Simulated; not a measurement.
# Calculated records

```xyz
6
Lattice="3.019 0.000 0.000 -1.509 2.614 0.000 0.000 0.000 26.742" Properties=species:S:1:pos:R:3 subject="H-type WS2 bilayer (3R stacking) in a perpendicular field" method="plane-wave DFT, RPBE-D3(BJ), built-in PAW (set soft_1); PAW set soft_1 (and 5 further levels or steps)" program="unnamed code" settings_of_one_run="cutoff 420 eV, 18×18×1 k-mesh, smearing width 0.02585 eV, 2 layers, stack H-type WS2 bilayer (3R stacking), PAW set soft 1" cost="13 runs, 14 min in all on 4 threads of AMD EPYC 7571, shared host (the runs of this entry)" notes="The program’s warnings: xc potential rough in thin density. Semilocal functionals give gaps that are too small, and excitons are not included. The field series itself is without spin-orbit coupling. RPBE with D3(BJ) overbinds, and the relaxed cell is some per cent too small." gap_without_field="0.777 eV" ionisation_energy_upper_face="4.53 eV" electron_affinity_upper_face="3.76 eV" step_between_the_vacuum_levels="-0.188 eV" equivalent_conductor_thickness_atoms_held="10.3 Å" equivalent_conductor_thickness_atoms_relaxed="10.3 Å" largest_split_over_2k_that_stays_linear_in_k_at_0_v_a="0.162 eV Å" largest_split_over_2k_that_stays_linear_in_k_at_minus_0p2_v_a="0.245 eV Å"
S     0.000    1.743    9.000
W     0.000    0.000   10.601
S     0.000    1.743   12.192
S     1.509    0.871   14.547
W     0.000    1.743   16.143
S     1.509    0.871   17.742
```

[Logs are printed without paths, hosts, clocks, repeated set-up lines and the standing remarks that a program may print on its own settings, such as how far it seeks lower states.]

[Hosts, paths, dates, database ids (printed as entryN), source tags and the programs' standing remarks are cut or masked in the printed files.]

[Maps of the electrostatic potential energy from the program leave out the sawtooth potential of an applied field or a dipole correction, so their vacuum need not be flat; planar profiles and work functions include it.]
